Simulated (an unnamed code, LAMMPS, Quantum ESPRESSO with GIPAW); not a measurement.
# B14Mg4O25: predicting 25Mg parameters site by site

The model is a borate glass of 43 atoms, B14Mg4O25, relaxed by DFT.

```
B Mg O
1.0
     7.67466    0.05907    0.59688
     0.05907    8.25413    0.16434
     0.59688    0.16434    7.47280
B Mg O
14 4 25
Direct
  0.16988 0.11753 0.40614
  0.56382 0.47499 0.09507
  0.51403 0.17196 0.25244
  0.92650 0.89291 0.04445
  0.13155 0.65645 0.77006
  0.03134 0.20317 0.03649
  0.25656 0.53486 0.05865
  0.95649 0.90135 0.36223
  0.38200 0.75339 0.56210
  0.63963 0.96835 0.46624
  0.70946 0.72236 0.92275
  0.33324 0.20952 0.81517
  0.86177 0.56287 0.63454
  0.51401 0.98525 0.96993
  0.54320 0.49107 0.66586
  0.93036 0.54872 0.17961
  0.24895 0.40904 0.46615
  0.83896 0.25982 0.40584
  0.13557 0.58769 0.94137
  0.05773 0.22029 0.50347
  0.24170 0.78004 0.70117
  0.97668 0.04694 0.01647
  0.43130 0.50309 0.98399
  0.93640 0.30413 0.15230
  0.56090 0.82754 0.92970
  0.33076 0.18290 0.33615
  0.41060 0.60381 0.49727
  0.81245 0.92269 0.49267
  0.42851 0.07237 0.84851
  0.63135 0.12504 0.39610
  0.18682 0.52207 0.23357
  0.87556 0.80568 0.91179
  0.49424 0.88030 0.50950
  0.38773 0.31096 0.67039
  0.03723 0.57752 0.65154
  0.80624 0.48125 0.49755
  0.12010 0.96325 0.35886
  0.93022 0.80890 0.21355
  0.18272 0.25352 0.93007
  0.55792 0.05270 0.11955
  0.57188 0.34248 0.20395
  0.72392 0.62265 0.75542
  0.69590 0.59007 0.07709
```

Atoms are numbered through the whole cell, in this order.

```csv
atom,surroundings,mean bond (Å)
Mg15,Mg[5],2.096
Mg16,Mg[6],2.176
Mg17,Mg[6],2.172
Mg18,Mg[4],1.966
```

Q: Estimate the NMR parameters of these atoms (PBE; GIPAW shieldings, PAW field gradients).

σ_iso holds no macroscopic shape term. C_Q is for 25Mg.

```csv
atom,σ_iso (ppm),span (ppm),C_Q (MHz),η_Q
Mg15,539.7,65.9,-16.84,0.79
Mg16,567.4,30.7,13.38,0.40
Mg17,568.7,35.8,12.73,0.12
Mg18,534.1,32.9,-10.60,0.42
```

The shares of structural units belong to this one small cell, cooled at 20 K/ps, and are not those of a real glass; strain and the lack of motion tend to raise C_Q of tetrahedral and modifier sites. The response used a single k-point, (¼, ¼, ¼). In tests on three oxide cells of about 25 atoms that left errors of 1 to 3.5 ppm on Si and Al, under 1 ppm on B, Li and H and 5 to 12 ppm on O (r.m.s., against a shifted 2×2×2 mesh); other nuclei were not tested. Spans missed by up to 10 ppm on Si and Al and by tens of ppm on O, so none are given for anions.

Simulated data, not a measurement (program: the unnamed code and Quantum ESPRESSO with GIPAW).

Wall times in the study that this comes from, which may hold more runs than are used here (PBE, Mg4B14O25, 43 atoms), on shared hosts:

| program | run | k-mesh | cutoff | hardware | wall time |
| --- | --- | --- | --- | --- | --- |
| unnamed code | SCF and fields at the nuclei | 2×2×2 | 420 eV | 4 threads of Arm Neoverse V2 | 20 s |

Each time is that of one step. Some steps read the files of earlier runs, which need not all be listed here.

[Logs are printed without paths, hosts, clocks, repeated set-up lines and the standing remarks that a program may print on its own settings, such as how far it seeks lower states.]

[Hosts, paths, dates, database ids (printed as entryN), source tags and the programs' standing remarks are cut or masked in the printed files.]

[Where a shifted k mesh is named, it is that of the shielding runs; field gradients and relaxations by the unnamed code can have run on the unshifted mesh.]

[This study's Quantum ESPRESSO runs used a patched development version (8.0dev).]
